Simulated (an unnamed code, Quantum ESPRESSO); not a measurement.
# 1T-SbTeI, 1 layer: simulated STM images, part 2 of 2

Aim: filled- and empty-state images of 1T-SbTeI, 1 layer in the Tersoff-Hamann picture.

Quantum ESPRESSO 7.5; plane-wave DFT, PBE, GBRV ultrasoft pseudopotentials; geometry and cross-check by the unnamed code with PAW datasets.

So far. Step 2 (Geometry from the unnamed code): The relaxation lowers the energy by 190 meV an atom. Step 4 (Potential by pp.x): The vacuum slopes by 38 meV/Å, alike on both sides: the field of the images of an uncorrected polar slab, so these levels are no clean work functions.

## (7) States from 0 to 1 eV

File ildos1.in:

```
&inputpp
  prefix = 'nscf'
  outdir = './out'
  filplot = 'ildos1.dat'
  plot_num = 10
  emin = -0.8504
  emax = 0.1496
/
```

On the command line:

```
$ OMP_NUM_THREADS=1 mpirun -n 2 pp.x -in ildos1.in > ildos1.out
```

Read from the output:

```
corrugation, 0 to 1 eV, current set at 2.5 Å                                   : 0.1287 Å
corrugation, 0 to 1 eV, current set at 3.5 Å                                   : 0.06354 Å
decay constant κ of the states from 0 to 1 eV (the density falls as exp(−2κz)) : 0.8656 Å⁻¹
```

Window 0 to 1 eV. Table of planar mean of the window's density by height over the top atom:

```
height over the top atom (Å)  planar mean of the window's density (e/Å³)
                        1.50                                      2.7e-4
                        1.70                                      2.1e-4
                        1.90                                      1.6e-4
                        2.10                                      1.2e-4
                        2.30                                      9.2e-5
                        2.50                                      6.8e-5
                        2.70                                      5.0e-5
                        2.90                                      3.6e-5
                        3.10                                      2.5e-5
                        3.30                                      1.8e-5
                        3.50                                      1.3e-5
                        3.70                                      8.8e-6
                        3.90                                      6.1e-6
                        4.10                                      4.2e-6
                        4.30                                      2.9e-6
                        4.50                                      2.0e-6
                        4.70                                      1.4e-6
                        4.90                                      9.5e-7
```

Density over a1 and a2. Window 0 to 1 eV about the Fermi level; constant height, 2.5 Å over the top atom.

Ten even steps from '0' (6.19 × 1e-5 e/Å³) to '9' (7.52 × 1e-5 e/Å³), each cell a mean:
```
223333445556666666655444333222
233344556667777776665544333222
333445566778888877665544333222
334556677888988887765544333223
345566788999999887765544332233
445677889999999887665443322233
456778899999999887655433222234
566788999999998876654332222334
567788999999988766543322122334
567888999999887665432211122344
567788899888776554322111122345
567778888877665443211000112345
566777777766554322100000112344
556666666655443211000000112344
455555555544332110000000122334
445555544433221100000001122334
444444443322211100000011122333
333333333222111111111111222233
333333322222222222222222222223
222222222223333333333322222222
222222333333444444443333332222
222233334444555555544443333222
```
Columns: a1 from 0 to 0.975; rows upwards: a2 from 0 to 0.975.

Tip height over the top atom over a1 and a2. Window 0 to 1 eV about the Fermi level; constant current, set by the mean density at 2.5 Å.

Ten even steps from '0' (2.44 Å) to '9' (2.56 Å), each cell a mean:
```
333344455566666666665544433333
333445556677777777666554433333
334455667788888877766554433333
344556778888998887766554433333
445667788999999888766554333333
456677899999999887766544333334
556778999999999887665443322334
567788999999998877654433222344
667889999999988776544322222345
667889999999887765443221122345
667888999988877654332111122345
667788888887766543221001123345
666777777776654432110000123345
566667766665543221000000122345
555666665554332210000000122344
455555554443321100000001122344
444444444332211100000111222334
444444333322221111111112222333
333333333222222222222222223333
333333333333333333333333333333
333333333344444444444443333333
333333344455555555555444333333
```
Columns: a1 from 0 to 0.975; rows upwards: a2 from 0 to 0.975.

Density over a1 and a2. Window 0 to 1 eV about the Fermi level; constant height, 3.5 Å over the top atom.

Values in units of 1e-5 e/Å³, 12 rows by 16 columns, each cell a mean:
```
1.2 1.2 1.2 1.3 1.3 1.3 1.3 1.3 1.3 1.3 1.3 1.3 1.2 1.2 1.2 1.2
1.2 1.2 1.3 1.3 1.3 1.3 1.3 1.3 1.3 1.3 1.3 1.3 1.3 1.2 1.2 1.2
1.3 1.3 1.3 1.3 1.3 1.3 1.3 1.3 1.3 1.3 1.3 1.3 1.2 1.2 1.2 1.2
1.3 1.3 1.3 1.3 1.3 1.4 1.4 1.3 1.3 1.3 1.3 1.3 1.2 1.2 1.2 1.2
1.3 1.3 1.3 1.3 1.4 1.4 1.3 1.3 1.3 1.3 1.3 1.2 1.2 1.2 1.2 1.3
1.3 1.3 1.3 1.3 1.3 1.3 1.3 1.3 1.3 1.3 1.2 1.2 1.2 1.2 1.2 1.3
1.3 1.3 1.3 1.3 1.3 1.3 1.3 1.3 1.3 1.2 1.2 1.2 1.2 1.2 1.2 1.3
1.3 1.3 1.3 1.3 1.3 1.3 1.3 1.2 1.2 1.2 1.2 1.2 1.2 1.2 1.2 1.3
1.3 1.3 1.3 1.3 1.3 1.2 1.2 1.2 1.2 1.2 1.2 1.2 1.2 1.2 1.2 1.2
1.2 1.2 1.2 1.2 1.2 1.2 1.2 1.2 1.2 1.2 1.2 1.2 1.2 1.2 1.2 1.2
1.2 1.2 1.2 1.2 1.2 1.2 1.2 1.2 1.2 1.2 1.2 1.2 1.2 1.2 1.2 1.2
1.2 1.2 1.2 1.2 1.2 1.3 1.3 1.3 1.3 1.3 1.3 1.3 1.2 1.2 1.2 1.2
```
Columns: a1 from 0 to 0.975; rows upwards: a2 from 0 to 0.975.

Tip height over the top atom over a1 and a2. Window 0 to 1 eV about the Fermi level; constant current, set by the mean density at 3.5 Å.

Values in Å, 12 rows by 16 columns, each cell a mean:
```
3.480 3.484 3.491 3.497 3.504 3.508 3.514 3.516 3.515 3.512 3.506 3.500 3.493 3.487 3.482 3.480
3.486 3.492 3.501 3.508 3.516 3.521 3.525 3.525 3.522 3.517 3.510 3.503 3.494 3.487 3.482 3.482
3.494 3.502 3.511 3.520 3.528 3.531 3.532 3.531 3.527 3.518 3.510 3.501 3.493 3.488 3.485 3.488
3.501 3.511 3.520 3.529 3.534 3.538 3.536 3.531 3.525 3.516 3.506 3.496 3.489 3.486 3.488 3.491
3.507 3.517 3.525 3.531 3.535 3.537 3.532 3.527 3.519 3.510 3.498 3.490 3.485 3.484 3.490 3.497
3.511 3.518 3.525 3.530 3.531 3.529 3.524 3.518 3.509 3.500 3.490 3.485 3.482 3.485 3.491 3.500
3.510 3.515 3.520 3.522 3.522 3.518 3.513 3.506 3.496 3.488 3.483 3.480 3.481 3.485 3.491 3.500
3.504 3.509 3.511 3.511 3.510 3.505 3.499 3.493 3.487 3.481 3.478 3.478 3.480 3.485 3.491 3.498
3.497 3.500 3.501 3.499 3.497 3.493 3.489 3.484 3.482 3.479 3.478 3.479 3.481 3.485 3.489 3.492
3.490 3.490 3.490 3.490 3.488 3.486 3.484 3.483 3.484 3.483 3.483 3.483 3.483 3.484 3.488 3.489
3.482 3.482 3.483 3.485 3.487 3.488 3.489 3.490 3.491 3.491 3.490 3.489 3.488 3.487 3.485 3.483
3.480 3.480 3.483 3.488 3.492 3.495 3.500 3.503 3.503 3.503 3.498 3.494 3.491 3.488 3.482 3.481
```
Columns: a1 from 0 to 0.975; rows upwards: a2 from 0 to 0.975.

## (8) Image for the window -0.3 to 0 eV

File ildos2.in:

```
&inputpp
  prefix = 'nscf'
  outdir = './out'
  filplot = 'ildos2.dat'
  plot_num = 10
  emin = -1.1504
  emax = -0.8504
/
```

On the command line:

```
$ OMP_NUM_THREADS=1 mpirun -n 2 pp.x -in ildos2.in > ildos2.out
```

Window -0.3 to 0 eV. The planar mean of the window's density stays at 0 e/Å³ for height over the top atom from 1.5 to 4.9 Å.

The density is 0 e/Å³ all over the map of a1 and a2.

## (9) States from 0 to 2.2 eV

File ildos3.in:

```
&inputpp
  prefix = 'nscf'
  outdir = './out'
  filplot = 'ildos3.dat'
  plot_num = 10
  emin = -0.8504
  emax = 1.3496
/
```

On the command line:

```
$ OMP_NUM_THREADS=1 mpirun -n 2 pp.x -in ildos3.in > ildos3.out
```

This step gave:

* corrugation, 0 to 2.2 eV, current set at 2.5 Å: 0.6518 Å
* corrugation, 0 to 2.2 eV, current set at 3.5 Å: 0.2739 Å
* decay constant κ of the states from 0 to 2.2 eV (the density falls as exp(−2κz)): 0.9642 Å⁻¹

Window 0 to 2.2 eV. The planar mean of the window's density by height over the top atom:

```
height over the top atom (Å)  planar mean of the window's density (e/Å³)
                        1.50                                      0.0112
                        1.70                                     0.00784
                        1.90                                     0.00544
                        2.10                                     0.00376
                        2.30                                     0.00260
                        2.50                                     0.00179
                        2.70                                     0.00123
                        2.90                                      8.4e-4
                        3.10                                      5.7e-4
                        3.30                                      3.9e-4
                        3.50                                      2.6e-4
                        3.70                                      1.8e-4
                        3.90                                      1.2e-4
                        4.10                                      8.1e-5
                        4.30                                      5.5e-5
                        4.50                                      3.7e-5
                        4.70                                      2.5e-5
                        4.90                                      1.7e-5
```

Tip height over the top atom over a1 and a2. Window 0 to 2.2 eV about the Fermi level; constant current, set by the mean density at 2.5 Å.

Ten even steps from '_' (1.99 Å) to '@' (2.64 Å), each cell a mean:
```
____..--==++****##%%%%@@@@@@@@@@@@@@%%%%%%##**++==--::..____
..::--==++**####%%%%@@@@@@@@@@@@@@@@%%%%%%##**++==--::......
::--==++**####%%%%@@@@@@@@@@@@@@@@@@%%%%####**++==--::::::::
==++****##%%%%@@@@@@@@@@@@@@@@@@@@@@%%%%####**++====--------
++**####%%%%@@@@@@@@@@@@@@@@@@@@@@@@%%%%%%##**++++========++
**##%%%%%%@@@@@@@@@@@@@@@@@@@@@@@@@@%%%%%%##****++++++++++**
##%%%%@@@@@@@@@@@@@@@@@@@@@@@@@@@@@@%%%%%%##******++++****##
%%%%@@@@@@@@@@@@@@@@@@@@@@@@@@@@@@@@%%%%%%####********######
%%@@@@@@@@@@@@@@@@@@@@@@@@@@@@@@@@@@%%%%%%######**######%%%%
@@@@@@@@@@@@@@@@@@@@@@@@@@@@@@@@@@@@%%%%##############%%%%%%
@@@@@@@@@@@@@@@@@@@@@@@@@@@@@@@@@@%%%%%%############%%%%%%@@
@@@@@@@@@@@@@@@@@@@@@@@@@@@@@@@@%%%%%%##############%%%%%%@@
@@@@@@@@@@@@@@@@@@@@@@@@@@@@%%%%%%%%##############%%%%%%%%%%
%%%%%%%%%%%%%%%%%%%%%%%%%%%%%%%%####################%%%%%%%%
%%%%############%%%%%%%%%%##############################%%%%
############################################################
****++++++++************############################********
============++++++********######################******++++++
------------====++++****######%%%%%%%%%%######****++++====--
......::::--====++****####%%%%%%%%%%%%%%%%####**++++==----::
______..::--==++++**####%%%%%%%%%%%%%%%%%%####**++==--::....
______..::==++++**##%%%%%%@@@@@@@@@@%%%%%%##****++==--....__
```
Columns: a1 from 0 to 0.975; rows upwards: a2 from 0 to 0.975.

## (10) The same in the unnamed code

As a check, the same structure is run in the unnamed code.

Level of this step: plane-wave DFT, PBE, unnamed-code PAW (unnamed code).

File input.yaml:

```yaml
crystal:
  lattice:
    - [4.27725, 0.0, 0.0]
    - [-2.138625, 3.7042071583, 0.0]
    - [0.0, 0.0, 19.1274305554]
  atoms:
    - { symbol: I, position: [0.6666666667, 0.3333333333, 0.4000108152] }
    - { symbol: Sb, position: [0.0, 0.0, 0.5074382758] }
    - { symbol: Te, position: [0.3333333333, 0.6666666667, 0.5961268981] }
kpoints:
  mp_grid: { grid: [18, 18, 1] }
hamiltonian:
  xc: pbe
scf:
  occupations: { method: fermi_dirac, width: 0.05 }
  convergence: { dr2_threshold: 1.0e-08 }
output:
  band_densities:
    - { e_range: [-1.0, 0.0] }
    - { e_range: [0.0, 1.0] }
    - { e_range: [-0.3, 0.0] }
    - { e_range: [0.0, 2.2] }
  write_potential: true
  write_density: true
  volumetric_format: npy
```

On the command line:

```
$ dft run input.yaml --threads 2 --pin off --max-ram 4096MiB --backend cpu --events-out ev --progress --plain --runs-dir out
```

Wall time 33 s (2 threads); peak memory 0.76 GiB.

Numbers from this step:

```
free energy                                                                      : -20978.0929 eV
Fermi energy                                                                     : -0.2298 eV
gap by band count                                                                : 1.249 eV
corrugation, -1 to 0 eV, current set at 3.5 Å                                    : 0.5494 Å
decay constant κ of the states from -1 to 0 eV (the density falls as exp(−2κz))  : 1.184 Å⁻¹
apparent barrier height (κ/0.512)², -1 to 0 eV                                   : 5.345 eV
corrugation, 0 to 1 eV, current set at 2.5 Å                                     : 0.1778 Å
corrugation, 0 to 1 eV, current set at 3.5 Å                                     : 0.08348 Å
decay constant κ of the states from 0 to 1 eV (the density falls as exp(−2κz))   : 0.9357 Å⁻¹
apparent barrier height (κ/0.512)², 0 to 1 eV                                    : 3.336 eV
corrugation, 0 to 2.2 eV, current set at 2.5 Å                                   : 0.5441 Å
corrugation, 0 to 2.2 eV, current set at 3.5 Å                                   : 0.2186 Å
decay constant κ of the states from 0 to 2.2 eV (the density falls as exp(−2κz)) : 0.9958 Å⁻¹
apparent barrier height (κ/0.512)², 0 to 2.2 eV                                  : 3.778 eV
```

Tip height over the top atom over a1 and a2. Window -1 to 0 eV about the Fermi level; constant current, set by the mean density at 3.5 Å.

Ten even steps from '0' (3.20 Å) to '9' (3.75 Å), each cell a mean:
```
001123445566777776665543321000
011234556677777777766543321000
122345667788888887766543321101
234556778889999888776543321111
345567788999999988766543221122
455678899999999988765543222223
556788999999999887765433222234
567788999999999887655432222334
667889999999998876554322222345
677889999999887765543222223345
677888999988877655432211223445
667788888887766544322111223455
667777777776655433211111223445
566677776665544322111111223445
555566655554433221110111223344
444555544433322111111111223334
333333333322222111111112222233
222222222222222222222222222222
111111122222223333333222222211
000011112233334444443332221111
000011123344455555544433221100
000012234455566666555443221000
```
Columns: a1 from 0 to 0.967; rows upwards: a2 from 0 to 0.967.

Tip height over the top atom over a1 and a2. Window 0 to 1 eV about the Fermi level; constant current, set by the mean density at 2.5 Å.

Ten even steps from '0' (2.42 Å) to '9' (2.60 Å), each cell a mean:
```
112223344556666666655443322211
122334455667777776665443322211
223345566778888877665543322212
233456677888998887765543322222
334566788999999887765443222222
345667889999999887665433222223
456678899999999887654432222233
456788999999998876654322222234
566788999999988766543221112234
567788999999887665432211112334
567788888888776554322111112344
566777888777665443211000112344
566677777766554322100000112344
555666666555443221000000112334
445555555443322110000000112334
444444444333221100000000112233
333333333222111100000011112223
233332222221111111111111122222
222222222222222222222222222222
122222222222333333333322222222
111112222333444444443333222211
111122233444555555544433322211
```
Columns: a1 from 0 to 0.967; rows upwards: a2 from 0 to 0.967.

## (11) SCF with pw.x, with smearing = mv, degauss = 0.05 and nosym = True

A sensitivity test on the input.

Level of this step: plane-wave DFT, PBE, GBRV ultrasoft pseudopotentials (Quantum ESPRESSO 7.5).

File scf.w0.in:

```
&control
  prefix = 'scf.w0'
  outdir = './out'
  pseudo_dir = './pseudo'
  calculation = 'scf'
  tprnfor = .true.
/
&system
  ibrav = 0
  nat = 3
  ntyp = 3
  ecutwfc = 40
  ecutrho = 200
  occupations = 'smearing'
  smearing = 'mv'
  degauss = 0.05
  nosym = .true.
/
&electrons
  conv_thr = 1e-07
  mixing_beta = 0.4
  electron_maxstep = 120
  mixing_mode = 'local-TF'
/
ATOMIC_SPECIES
  I   126.9045  i_pbe_v1.uspp.F.UPF
  Sb  121.7600  sb_pbe_v1.4.uspp.F.UPF
  Te  127.6000  te_pbe_v1.uspp.F.UPF
CELL_PARAMETERS angstrom
  4.27724999997864 0.00000000000000 0.00000000000000
  -2.13862499998932 3.70420715831850 0.00000000000000
  0.00000000000000 0.00000000000000 19.12743055540000
ATOMIC_POSITIONS crystal
  I   0.666666666667 0.333333333333 0.400010815153
  Sb  0.000000000000 0.000000000000 0.507438275782
  Te  0.333333333333 0.666666666667 0.596126898065
K_POINTS automatic
  6 6 1 0 0 0
```

On the command line:

```
$ OMP_NUM_THREADS=1 mpirun -n 2 pw.x -nk 2 -in scf.w0.in > scf.w0.out
```

The changed values were drawn from a wide range, not chosen for quality; the comparison shows what they did here together.

Beside the run it was changed from:

```
        quantity   this run  unchanged run  difference
free energy (eV)  -3770.780      -3770.880        0.10
  SCF iterations         13             13
```

The free energy moves by +33 meV an atom.

The free energy holds the smearing's entropy term, so it moves with degauss by construction.

## (12) Outcome

- corrugation, -1 to 0 eV, current set at 3.5 Å: 0.57 Å
- corrugation, 0 to 1 eV, current set at 2.5 Å: 0.13 Å
- corrugation, 0 to 1 eV, current set at 3.5 Å: 0.06 Å
- corrugation, 0 to 2.2 eV, current set at 2.5 Å: 0.65 Å
- corrugation, 0 to 2.2 eV, current set at 3.5 Å: 0.27 Å

**Reading.** The largest range of heights, 0.65 Å, belongs to the window 0 to 2.2 eV. For filled states (-1 to 0 eV) the brightest point lies 0.1 Å, in the plane, from a top Te atom, and the map's contrast (largest over least) is 10. For empty states (0 to 1 eV) the brightest point lies 0.1 Å, in the plane, from a top Te atom, and the map's contrast (largest over least) is 1.2. Corrugations from the two codes differ by at most 0.11 Å; the cause was not traced. The images are Tersoff-Hamann maps for an s-wave tip at heights below those of a real microscope, with no tip-induced band bending. Spin-orbit coupling is left out; depending on the atoms that carry the levels of interest, it can split and shift them by tens to hundreds of meV.

[Logs are printed without paths, hosts, clocks, repeated set-up lines and the standing remarks that a program may print on its own settings, such as how far it seeks lower states.]

[Hosts, paths, dates, database ids (printed as entryN), source tags and the programs' standing remarks are cut or masked in the printed files.]

[Maps of the electrostatic potential energy from the unnamed code leave out the sawtooth potential of an applied field or a dipole correction, so their vacuum need not be flat; planar profiles and work functions include it.]
